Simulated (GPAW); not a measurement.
Records of electronic-structure calculations.

```
! title: Work function of CrGe2As4 monolayer at several levels
! method: GPAW, PAW setups; slab in vacuum (and 2 further levels or steps)
! program: GPAW 26.7.0
! settings of one run: mode pw, cutoff 400 eV, PBE, k mesh (9, 9), fermi-dirac smearing, smearing width 0.05 eV, nbands 200, dipole on, probe 6.8 Å, vac 9 Å
! cost: 10 runs, 42 min in all on 1 thread of Intel Xeon Platinum 8375C at 2.90GHz (Ice Lake), shared host (the runs of this entry)
! notes: This run has no spin polarisation, although Cr can carry a moment. The runs had no spin polarisation, so a magnetic state, which thin layers of d-metal atoms can have, wasn’t tested. The layer’s cell and atoms come from the relaxation; spin-orbit coupling and temperature are left out.
! work function, upper and lower face: 4.837 and 4.820 eV
! dipole along the normal: 6.7e-4 e Å, near the numerical noise
CELL_PARAMETERS angstrom
3.64720 0.00000 0.00000
-1.82360 3.15857 0.00000
0.00000 0.00000 28.10310
ATOMIC_POSITIONS crystal
As 0.00000 0.00000 0.32025
Ge 0.33333 0.66667 0.36312
As 0.33333 0.66667 0.45112
Cr 0.00000 0.00000 0.50000
As 0.33333 0.66667 0.54888
Ge 0.33333 0.66667 0.63688
As 0.00000 0.00000 0.67975
```

[Logs are printed without paths, hosts, clocks, repeated set-up lines and the standing remarks that a program may print on its own settings, such as how far it seeks lower states.]

[Hosts, paths, dates, database ids (printed as entryN), source tags and the programs' standing remarks are cut or masked in the printed files.]
